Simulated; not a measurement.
**Simulated STM of Ta(100)-p(2x2)-F, top site**

Aim: Tersoff-Hamann images and vacuum spectra of Ta(100)-p(2x2)-F, top site.

Program: an electronic-structure code. Level of theory: plane-wave DFT, PBE, built-in PAW, in the first sound run; inputs show where later runs differ. Results are calculated unless marked as measured.

## (1) The starting structure

The cell holds 21 atoms: 20 Ta and 1 F. Cell: a = 6.620 Å, b = 6.620 Å, c = 25.935 Å, α = 90.0°, β = 90.0°, γ = 90.0°. Vacuum lies along c.

## (2) Relaxing the slab

The structure is relaxed first, because levels and dipoles at a surface follow the positions of the outer atoms.

input.yaml

```yaml
crystal:
  lattice:
    - [6.62, 0.0, 0.0]
    - [0.0, 6.62, 0.0]
    - [0.0, 0.0, 25.9349548592]
  atoms:
    - { symbol: Ta, position: [0.0, 0.0, 0.3277430035] }
    - { symbol: Ta, position: [0.0, 0.5, 0.3277430035] }
    - { symbol: Ta, position: [0.5, 0.0, 0.3277430035] }
    - { symbol: Ta, position: [0.5, 0.5, 0.3277430035] }
    - { symbol: Ta, position: [0.25, 0.25, 0.3915564941] }
    - { symbol: Ta, position: [0.25, 0.75, 0.3915564941] }
    - { symbol: Ta, position: [0.75, 0.25, 0.3915564941] }
    - { symbol: Ta, position: [0.75, 0.75, 0.3915564941] }
    - { symbol: Ta, position: [0.0, 0.0, 0.4553699848] }
    - { symbol: Ta, position: [0.0, 0.5, 0.4553699848] }
    - { symbol: Ta, position: [0.5, 0.0, 0.4553699848] }
    - { symbol: Ta, position: [0.5, 0.5, 0.4553699848] }
    - { symbol: Ta, position: [0.25, 0.25, 0.5191834755] }
    - { symbol: Ta, position: [0.25, 0.75, 0.5191834755] }
    - { symbol: Ta, position: [0.75, 0.25, 0.5191834755] }
    - { symbol: Ta, position: [0.75, 0.75, 0.5191834755] }
    - { symbol: Ta, position: [0.0, 0.0, 0.5829969661] }
    - { symbol: Ta, position: [0.0, 0.5, 0.5829969661] }
    - { symbol: Ta, position: [0.5, 0.0, 0.5829969661] }
    - { symbol: Ta, position: [0.5, 0.5, 0.5829969661] }
    - { symbol: F, position: [0.0, 0.0, 0.6722569965] }
kpoints:
  mp_grid: { grid: [4, 4, 1] }
hamiltonian:
  xc: pbe
scf:
  occupations: { method: fermi_dirac, width: 0.1 }
  convergence: { dr2_threshold: 1.0e-08 }
efield:
  axis: 3
  dipole_correction: true
  ramp_position: 0.97
  ramp_width: 0.06
relax:
  f_tol: 0.015
  max_steps: 90
  constraints: [{ sites: [0, 1, 2, 3, 4, 5, 6, 7] }]
output:
  write_potential: true
  write_density: true
  volumetric_format: npy
```

On the command line:

```console
> dft run input.yaml --threads 4 --pin off --max-ram 6144MiB --backend cpu --events-out ev --progress --plain --runs-dir out
```

Numbers of over 12 decimals in the logs are rounded to 6 here.

Log:

```text
Engine: dft, aarch64-unknown-linux-gnu
Pseudopotentials: kind: paw
Pseudopotential: Ta, paw, valence charge 13, recommended cutoff 420 eV (normal), Ta.paw
Pseudopotential: F, paw, valence charge 7, recommended cutoff 420 eV (normal), F.paw
Functional definition: PBE
  parameter kappa = 0.804
  parameter beta = 0.066725
  exchange = pbe_x(kappa = kappa, mu = beta*pi^2/3)
  correlation = pbe_c(beta = beta)
Crystal: 21 atoms, lattice volume = 1136.584 Å³
Basis set: ecut = 420 eV, 22119 PW (Γ), exchange–correlation on 90×90×360 points (8 copies of the dense FFT grid, shifted against one another)
Bands: 161, of which v1, the nominal top of the filled ones, is band 134 counted from 1 (133 counted from 0)
Symmetry: 8 space group operations
Space group: P4mm (ITA 99), of the structure as read, at distance tolerance 1.0e-4 Å
k-points: 6 of 16
Non-local potential: Ta, projectors of the file, l = 0: 3, l = 1: 2, l = 2: 2, l = 3: 1
Non-local potential: F, projectors of the file, l = 0: 2, l = 1: 2, l = 2: 1
PAW form: soft (Blöchl's): semilocal exchange-correlation on the pseudo side does not see the compensation charge
PAW one-centre angular grid: Ta, 590 points (default); XC on 64 Gauss nodes
PAW one-centre angular grid: F, 110 points (default); XC on 64 Gauss nodes
Initial density: superposition of atomic densities (neutral atoms: chi_scale 0, normalization atom), corrected by the library's trained network
Initial wavefunctions: pseudopotential atomic-orbital guess
Functional: x = pbe(κ = 0.804, μ = 0.219515), c = pbe(β = 0.066725)
SCF iter   1: F=—  HF=-199440.367561 eV  |F-HF|=—  |Δ(HF+E_count)|=         —  Δρ=9.35e-3  dr2=1.70e1  ethr=1.77e-3  p=-0.403 e·Å  D=-6.41e-2 V/Å  ΔV_dip=1.66 eV  dr2_dipole=1.88e0  V_vac-E_F(+/−)=5.68/4.02 eV  ⟨swp⟩=11.5  Hψ=5082  notcnv=0
efield: sawtooth ramp at fractional position 0.9700 (set: `efield.ramp_position`, or a place that a band, a saddle search or an elastic batch's reference lends), width 0.0600; the density the first Hamiltonian is built on has a dipole p = -0.403 e·Å; the dipole correction subtracts the counter field D = -6.41e-2 V/Å, which shifts the + side's vacuum level by +1.66 eV against the − side's; the planar-averaged density in the ramp window peaks in size at 4.7e-5 e/Å³
preconditioner: auto → LDOS  [metal: Δε(μ)=0.024 eV  Ē_g=3.488 eV  σ=0.100 eV  W_gap=0.06  n_scr=188 (ndim 8)  ℏωp=11.3 eV  f_vac=0.578  D(μ)=21.59/eV (n_scr^D=110)  β→1.0]
SCF iter   2: F=—  HF=-199439.917725 eV  |F-HF|=—  |Δ(HF+E_count)|=   4.50e-1  Δρ=6.04e-3  dr2=5.05e0  ethr=1.77e-3  p=-0.229 e·Å  D=-3.65e-2 V/Å  ΔV_dip=0.95 eV  dr2_dipole=5.43e-1  V_vac-E_F(+/−)=4.86/3.92 eV  ⟨swp⟩=4.5  Hψ=1586  notcnv=0
SCF iter   3: F=—  HF=-199439.738177 eV  |F-HF|=—  |Δ(HF+E_count)|=   1.80e-1  Δρ=9.73e-4  dr2=1.05e-1  ethr=1.77e-3  p=-0.317 e·Å  D=-5.05e-2 V/Å  ΔV_dip=1.31 eV  dr2_dipole=3.65e-2  V_vac-E_F(+/−)=5.25/3.94 eV  ⟨swp⟩=3.3  Hψ=1687  notcnv=0
SCF iter   4: F=—  HF=-199439.742991 eV  |F-HF|=—  |Δ(HF+E_count)|=   4.81e-3  Δρ=4.15e-4  dr2=1.38e-2  ethr=3.93e-5  p=-0.301 e·Å  D=-4.79e-2 V/Å  ΔV_dip=1.24 eV  dr2_dipole=9.63e-4  V_vac-E_F(+/−)=5.19/3.95 eV  ⟨swp⟩=2.5  Hψ=1327  notcnv=0
SCF iter   5: F=—  HF=-199439.742780 eV  |F-HF|=—  |Δ(HF+E_count)|=   2.11e-4  Δρ=1.98e-4  dr2=5.16e-4  ethr=5.16e-6  p=-0.298 e·Å  D=-4.75e-2 V/Å  ΔV_dip=1.23 eV  dr2_dipole=7.43e-7  V_vac-E_F(+/−)=5.18/3.95 eV  ⟨swp⟩=2.0  Hψ=1283  notcnv=0
SCF iter   6: F=—  HF=-199439.742832 eV  |F-HF|=—  |Δ(HF+E_count)|=   5.27e-5  Δρ=1.06e-4  dr2=2.23e-4  ethr=1.93e-7  p=-0.296 e·Å  D=-4.72e-2 V/Å  ΔV_dip=1.22 eV  dr2_dipole=3.71e-6  V_vac-E_F(+/−)=5.18/3.95 eV  ⟨swp⟩=3.0  Hψ=1420  notcnv=0
SCF iter   7: F=—  HF=-199439.742796 eV  |F-HF|=—  |Δ(HF+E_count)|=   3.64e-5  Δρ=2.38e-5  dr2=2.06e-5  ethr=8.36e-8  p=-0.296 e·Å  D=-4.71e-2 V/Å  ΔV_dip=1.22 eV  dr2_dipole=1.21e-6  V_vac-E_F(+/−)=5.18/3.96 eV  ⟨swp⟩=2.5  Hψ=1246  notcnv=0
SCF iter   8: F=—  HF=-199439.742521 eV  |F-HF|=—  |Δ(HF+E_count)|=   2.75e-4  Δρ=8.23e-6  dr2=3.35e-6  ethr=7.70e-9  p=-0.295 e·Å  D=-4.70e-2 V/Å  ΔV_dip=1.22 eV  dr2_dipole=4.63e-7  V_vac-E_F(+/−)=5.18/3.96 eV  ⟨swp⟩=2.5  Hψ=1690  notcnv=0
SCF iter   9: F=—  HF=-199439.742521 eV  |F-HF|=—  |Δ(HF+E_count)|=   9.64e-8  Δρ=2.07e-6  dr2=1.31e-7  ethr=1.25e-9  p=-0.295 e·Å  D=-4.70e-2 V/Å  ΔV_dip=1.22 eV  dr2_dipole=2.27e-8  V_vac-E_F(+/−)=5.18/3.96 eV  ⟨swp⟩=2.2  Hψ=1476  notcnv=0
SCF iter  10: F=—  HF=-199439.742521 eV  |F-HF|=—  |Δ(HF+E_count)|=   1.07e-7  Δρ=8.11e-7  dr2=1.33e-8  ethr=4.92e-11  p=-0.295 e·Å  D=-4.69e-2 V/Å  ΔV_dip=1.22 eV  dr2_dipole=1.08e-9  V_vac-E_F(+/−)=5.18/3.96 eV  ⟨swp⟩=3.7  Hψ=2051  notcnv=0
SCF iter  11: F=-199439.742521 eV  HF=-199439.742521 eV  |F-HF|=1.86e-9  |Δ(HF+E_count)|=   2.03e-8  Δρ=2.92e-7  dr2=3.49e-9  ethr=3.75e-12  p=-0.295 e·Å  D=-4.69e-2 V/Å  ΔV_dip=1.22 eV  dr2_dipole=2.62e-10  V_vac-E_F(+/−)=5.18/3.96 eV  ⟨swp⟩=11.3  Hψ=6954  notcnv=0
SCF 1 converged in 11 iterations: F = -199439.742521 eV  dr2 = 3.49e-9
  greatest PAW one-centre occupation: 0.999 electrons in one spin orbital (limit 2), on the Ta atom at site 7 (counted from 0), in its partial waves of l = 0
relax step   1: F+E_penalty+E_count = -199439.74252121 eV  Δ(F+E_penalty+E_count) = +0.000e0 eV  max|allowed force component| = 3.102e0 eV/Å  Δτ_max = 0.0000 Å  (11 SCF iters, accepted)
Initial density: handed on by an earlier stage of this run
Initial wavefunctions: those handed on with the density
SCF iter   1: F=—  HF=-199441.694476 eV  |F-HF|=—  |Δ(HF+E_count)|=         —  Δρ=1.02e-2  dr2=8.93e0  ethr=3.10e-3  p=-0.295 e·Å  D=-4.69e-2 V/Å  ΔV_dip=1.22 eV  dr2_dipole=1.08e0  V_vac-E_F(+/−)=5.23/4.01 eV  ⟨swp⟩=6.3  Hψ=2471  notcnv=0
efield: sawtooth ramp at fractional position 0.9700 (set: `efield.ramp_position`, or a place that a band, a saddle search or an elastic batch's reference lends), width 0.0600; the density the first Hamiltonian is built on has a dipole p = -0.295 e·Å; the dipole correction subtracts the counter field D = -4.69e-2 V/Å, which shifts the + side's vacuum level by +1.22 eV against the − side's; the planar-averaged density in the ramp window peaks in size at 2.9e-6 e/Å³
preconditioner: auto → LDOS  [metal: Δε(μ)=0.008 eV  Ē_g=3.543 eV  σ=0.100 eV  W_gap=0.02  n_scr=188 (ndim 8)  ℏωp=11.3 eV  f_vac=0.583  D(μ)=21.30/eV (n_scr^D=110)  β→1.0]
SCF iter   2: F=—  HF=-199441.240491 eV  |F-HF|=—  |Δ(HF+E_count)|=   4.54e-1  Δρ=4.72e-3  dr2=1.08e0  ethr=3.10e-3  p=-0.072 e·Å  D=-1.14e-2 V/Å  ΔV_dip=0.30 eV  dr2_dipole=2.99e-1  V_vac-E_F(+/−)=4.30/4.00 eV  ⟨swp⟩=3.2  Hψ=1678  notcnv=0
[...]
preconditioner: auto → LDOS  [metal: Δε(μ)=0.015 eV  Ē_g=3.636 eV  σ=0.100 eV  W_gap=0.04  n_scr=188 (ndim 8)  ℏωp=11.3 eV  f_vac=0.585  D(μ)=21.75/eV (n_scr^D=110)  β→1.0]
SCF iter   2: F=—  HF=-199441.285424 eV  |F-HF|=—  |Δ(HF+E_count)|=   1.18e-3  Δρ=2.83e-4  dr2=5.62e-3  ethr=1.42e-5  p=-0.091 e·Å  D=-1.45e-2 V/Å  ΔV_dip=0.38 eV  dr2_dipole=1.08e-5  V_vac-E_F(+/−)=4.36/3.98 eV  ⟨swp⟩=1.7  Hψ=1182  notcnv=0
SCF iter   3: F=—  HF=-199441.285158 eV  |F-HF|=—  |Δ(HF+E_count)|=   2.65e-4  Δρ=1.07e-4  dr2=1.09e-3  ethr=2.11e-6  p=-0.088 e·Å  D=-1.39e-2 V/Å  ΔV_dip=0.36 eV  dr2_dipole=2.12e-4  V_vac-E_F(+/−)=4.34/3.98 eV  ⟨swp⟩=2.0  Hψ=1287  notcnv=0
SCF iter   4: F=—  HF=-199441.285122 eV  |F-HF|=—  |Δ(HF+E_count)|=   3.66e-5  Δρ=3.30e-5  dr2=3.11e-5  ethr=4.07e-7  p=-0.088 e·Å  D=-1.40e-2 V/Å  ΔV_dip=0.36 eV  dr2_dipole=1.32e-6  V_vac-E_F(+/−)=4.34/3.98 eV  ⟨swp⟩=2.0  Hψ=1329  notcnv=0
SCF iter   5: F=—  HF=-199441.285615 eV  |F-HF|=—  |Δ(HF+E_count)|=   4.93e-4  Δρ=9.22e-6  dr2=2.41e-6  ethr=1.17e-8  p=-0.088 e·Å  D=-1.40e-2 V/Å  ΔV_dip=0.36 eV  dr2_dipole=4.61e-7  V_vac-E_F(+/−)=4.34/3.98 eV  ⟨swp⟩=3.0  Hψ=1840  notcnv=0
SCF iter   6: F=—  HF=-199441.285225 eV  |F-HF|=—  |Δ(HF+E_count)|=   3.90e-4  Δρ=2.44e-6  dr2=1.04e-7  ethr=9.04e-10  p=-0.088 e·Å  D=-1.40e-2 V/Å  ΔV_dip=0.36 eV  dr2_dipole=7.52e-9  V_vac-E_F(+/−)=4.34/3.98 eV  ⟨swp⟩=2.0  Hψ=1483  notcnv=0
SCF iter   7: F=—  HF=-199441.285225 eV  |F-HF|=—  |Δ(HF+E_count)|=   1.19e-7  Δρ=9.85e-7  dr2=2.05e-8  ethr=3.75e-12  p=-0.088 e·Å  D=-1.40e-2 V/Å  ΔV_dip=0.36 eV  dr2_dipole=6.98e-9  V_vac-E_F(+/−)=4.34/3.98 eV  ⟨swp⟩=11.5  Hψ=7439  notcnv=0
SCF iter   8: F=-199441.285225 eV  HF=-199441.285225 eV  |F-HF|=4.37e-10  |Δ(HF+E_count)|=   1.53e-8  Δρ=2.31e-7  dr2=2.79e-9  ethr=3.75e-12  p=-0.088 e·Å  D=-1.40e-2 V/Å  ΔV_dip=0.36 eV  dr2_dipole=3.85e-10  V_vac-E_F(+/−)=4.34/3.98 eV  ⟨swp⟩=10.0  Hψ=6348  notcnv=0
SCF 6 converged in 8 iterations: F = -199441.285225 eV  dr2 = 2.79e-9
  greatest PAW one-centre occupation: 1.000 electrons in one spin orbital (limit 2), on the Ta atom at site 13 (counted from 0), in its partial waves of l = 0
relax step   6: F+E_penalty+E_count = -199441.28522503 eV  Δ(F+E_penalty+E_count) = -8.941e-4 eV  max|allowed force component| = 2.257e-3 eV/Å  Δτ_max = 0.0119 Å  (8 SCF iters, accepted)
NSCF: frozen V_eff on 6 k-points
the band table was solved once a step of the walk had ended and its energy, with any forces and stress, was formed, with the checks that follow a solve (4075 applications of the Hamiltonian). They found nothing against the state; the energy, forces and stress were not computed again (output.eigenvalues in the input reference)
WARN: The input density's exchange-correlation potential varies sharply where the density is thin. Do not read a vacuum level from v_tot or v_xc, or from such a field of the output density. On a cell that repeats whose density bears no net charge and no dipole along the vacuum's axis use v_es (v_loc + v_h of the components); under efield.dipole_correction with no amplitude use v_es + v_field, which holds any external [...]
SCF converged after 8 iterations
Free energy (F): -199441.285225 eV
Harris-Foulkes:  -199441.285225 eV  (|F-HF|=4.37e-10)
Internal energy: -199440.578607 eV  (E = F + TS)
E sigma→0 (E₀):  -199440.931916 eV
Entropy (-TS):   -0.706618 eV (-33.648 meV/atom)
Fermi energy:    3.386988 eV
Dipole field:    D = -0.013979 V/Å  (p = -0.087802 e·Å, saw-weighted, corrected)
Work function:   Φ+ = 4.3415 eV   Φ− = 3.9790 eV
Levels:          The Fermi level and band energies are counted from a zero that moves with the ramp; work functions are not
--- Per-component energies (eV) ---
  E_band       = -6183.347927
  E_kinetic    = 7484.491530
  E_local      = -299360.969609  (includes V_loc(G=0)·N_el)
  E_nonlocal   = 368.240772
  E_hartree    = 145899.205168
  E_xc         = -4425.861508
  E_vxc        = -4152.073850  (∫ρ·V_xc dr)
  E_paw        = -168128.164097  (= ΣΔE_a)
  E_vpaw       = -2317.589040  (= ΣTr[D̂ρ^β])
  E_aug_tail   = 0.004982  (compensation charges beyond the density's cutoff)
  E_efield     = 0.000614  (sawtooth field / dipole correction)
  E_vefield    = -3.843224  (∫n·V_field dr)
  E_ewald      = 118722.473541
  E_smearing   = -0.706618  (= −TS)
  E_closure    = -0.000000  (closes the sum)
  Σ components = -199441.285225   (vs F -199441.285225, Δ=0.00e0)
--- Forces (eV/Å), atoms counted from 1 ---
  atom   1  Ta    -0.00000000     0.00000000     1.30334080
  atom   2  Ta    -0.00000000     0.00000000     1.38751829
  atom   3  Ta     0.00000000     0.00000000     1.38751829
  atom   4  Ta    -0.00000000     0.00000000     1.39164808
  atom   5  Ta    -0.00390447    -0.00390447    -1.36948198
  atom   6  Ta    -0.00390447     0.00390447    -1.36948198
  atom   7  Ta     0.00390447    -0.00390447    -1.36948198
  atom   8  Ta     0.00390447     0.00390447    -1.36948198
  atom   9  Ta     0.00000000     0.00000000     0.00060562
  atom  10  Ta    -0.00000000     0.00000000     0.00020023
  atom  11  Ta     0.00000000     0.00000000     0.00020023
  atom  12  Ta    -0.00000000     0.00000000    -0.00225663
  atom  13  Ta     0.00015040     0.00015040     0.00135023
  atom  14  Ta     0.00015040    -0.00015040     0.00135023
  atom  15  Ta    -0.00015040     0.00015040     0.00135023
  atom  16  Ta    -0.00015040    -0.00015040     0.00135023
  atom  17  Ta    -0.00000000     0.00000000    -0.00026188
  atom  18  Ta    -0.00000000     0.00000000     0.00043227
  atom  19  Ta     0.00000000     0.00000000     0.00043227
  atom  20  Ta    -0.00000000     0.00000000     0.00168100
  atom  21  F      0.00000000     0.00000000     0.00143172
  max |Σ_I F_I| component: 3.67e-5 eV/Å
--- Band table (eV; the first three rows and the last of 6) ---
  k-point 0: bands = [... 130 lower, 3.4022, 3.4022, 3.8363, 3.8363, 3.9279, 3.9279, 4.0113, 4.0660, ... 23 higher]
  k-point 1: bands = [... 130 lower, 3.3796, 3.3829, 3.4701, 3.4966, 3.5455, 3.6561, 3.8901, 3.8947, ... 23 higher]
  k-point 2: bands = [... 130 lower, 3.1707, 3.2374, 3.3538, 3.4237, 3.4454, 3.4811, 3.5614, 3.6781, ... 23 higher]
  k-point 5: bands = [... 130 lower, 2.5039, 2.5395, 2.6080, 2.6201, 2.6201, 2.6761, 3.5999, 3.8042, ... 23 higher]
--- Relaxed structure (6 steps of the walk, 5 accepted, 0 SCFs on fresh bases) ---
  F+E_penalty+E_count = -199441.28522503 eV   max|allowed force component| = 2.257e-3 eV/Å
  atoms:
    - { symbol: Ta, position: [0.0, 0.0, 0.327743] }
    - { symbol: Ta, position: [0.0, 0.500000, 0.327743] }
    - { symbol: Ta, position: [0.500000, 0.0, 0.327743] }
    - { symbol: Ta, position: [0.500000, 0.500000, 0.327743] }
    - { symbol: Ta, position: [0.250000, 0.250000, 0.391556] }
    - { symbol: Ta, position: [0.250000, 0.750000, 0.391556] }
    - { symbol: Ta, position: [0.750000, 0.250000, 0.391556] }
    - { symbol: Ta, position: [0.750000, 0.750000, 0.391556] }
    - { symbol: Ta, position: [0, 0.0, 0.455499] }
    - { symbol: Ta, position: [0, 0.500000, 0.456099] }
    - { symbol: Ta, position: [0.500000, 0.0, 0.456099] }
    - { symbol: Ta, position: [0.500000, 0.500000, 0.455597] }
    - { symbol: Ta, position: [0.247968, 0.247968, 0.521323] }
    - { symbol: Ta, position: [0.247968, 0.752032, 0.521323] }
    - { symbol: Ta, position: [0.752032, 0.247968, 0.521323] }
    - { symbol: Ta, position: [0.752032, 0.752032, 0.521323] }
    - { symbol: Ta, position: [0, 0.0, 0.586289] }
    - { symbol: Ta, position: [0, 0.500000, 0.575881] }
    - { symbol: Ta, position: [0.500000, 0.0, 0.575881] }
    - { symbol: Ta, position: [0.500000, 0.500000, 0.574299] }
    - { symbol: F, position: [0, 0.0, 0.659984] }
```

The job ended after 6.1 min (4 threads of Arm Neoverse N1, shared host; peak memory 3.4 GiB; 24 min of CPU time).

This run has no spin polarisation although its electron count is odd.

Relaxation path:

| step | energy less that of the first step (eV) | largest force component (eV/Å) |
| --- | --- | --- |
| 1 | 0.0000 | 3.1016 |
| 2 | -1.4049 | 1.5615 |
| 3 | -1.4003 | 2.5893 |
| 4 | -1.5363 | 0.1247 |
| 5 | -1.5418 | 0.0949 |
| 6 | -1.5427 | 0.0023 |

Relaxation step 3 was tried and not accepted.

Forces are held to the 8 operations that the run works with; a distortion that breaks them can't arise in this run.

The atoms that moved most (Å):

| atom | dx | dy | dz | length |
| --- | --- | --- | --- | --- |
| F21 | 0.000 | 0.000 | -0.318 | 0.318 |
| Ta20 | 0.000 | 0.000 | -0.226 | 0.226 |
| Ta18 | 0.000 | 0.000 | -0.185 | 0.185 |
| Ta19 | 0.000 | 0.000 | -0.185 | 0.185 |
| Ta17 | 0.000 | 0.000 | 0.085 | 0.085 |
| Ta16 | 0.013 | 0.013 | 0.056 | 0.059 |
| Ta15 | 0.013 | -0.013 | 0.056 | 0.059 |
| Ta14 | -0.013 | 0.013 | 0.056 | 0.059 |

The relaxed structure:

```cif
data_structure
_symmetry_space_group_name_H-M 'P 1'
_symmetry_Int_Tables_number 1
_cell_length_a 6.6200
_cell_length_b 6.6200
_cell_length_c 25.9350
_cell_angle_alpha 90.000
_cell_angle_beta 90.000
_cell_angle_gamma 90.000
_cell_volume 1136.58
loop_
_atom_site_label
_atom_site_type_symbol
_atom_site_fract_x
_atom_site_fract_y
_atom_site_fract_z
_atom_site_occupancy
Ta1 Ta 0.00000 0.00000 0.32774 1
Ta2 Ta 0.00000 0.50000 0.32774 1
Ta3 Ta 0.50000 0.00000 0.32774 1
Ta4 Ta 0.50000 0.50000 0.32774 1
Ta5 Ta 0.25000 0.25000 0.39156 1
Ta6 Ta 0.25000 0.75000 0.39156 1
Ta7 Ta 0.75000 0.25000 0.39156 1
Ta8 Ta 0.75000 0.75000 0.39156 1
Ta9 Ta 0.00000 0.00000 0.45550 1
Ta10 Ta 0.00000 0.50000 0.45610 1
Ta11 Ta 0.50000 0.00000 0.45610 1
Ta12 Ta 0.50000 0.50000 0.45560 1
Ta13 Ta 0.24797 0.24797 0.52132 1
Ta14 Ta 0.24797 0.75203 0.52132 1
Ta15 Ta 0.75203 0.24797 0.52132 1
Ta16 Ta 0.75203 0.75203 0.52132 1
Ta17 Ta 0.00000 0.00000 0.58629 1
Ta18 Ta 0.00000 0.50000 0.57588 1
Ta19 Ta 0.50000 0.00000 0.57588 1
Ta20 Ta 0.50000 0.50000 0.57430 1
F21 F 0.00000 0.00000 0.65998 1
```

Numbers from this step:

- energy at zero smearing: -199440.9319 eV
- work function, upper face: 4.342 eV
- work function, lower face: 3.979 eV
- dipole along the normal: -0.08780 e·Å
- step between the vacuum levels: 0.3625 eV

The relaxation took 6 steps and lowered the energy by 1.5 eV; the largest force on the free atoms ends at 0.0023 eV/Å.

The work function of the upper face is 4.34 eV.

(Continued in part 2 of 3.)

[Logs are printed without paths, hosts, clocks, repeated set-up lines and the standing remarks that a program may print on its own settings, such as how far it seeks lower states.]

[Hosts, paths, dates, database ids (printed as entryN), source tags and the programs' standing remarks are cut or masked in the printed files.]
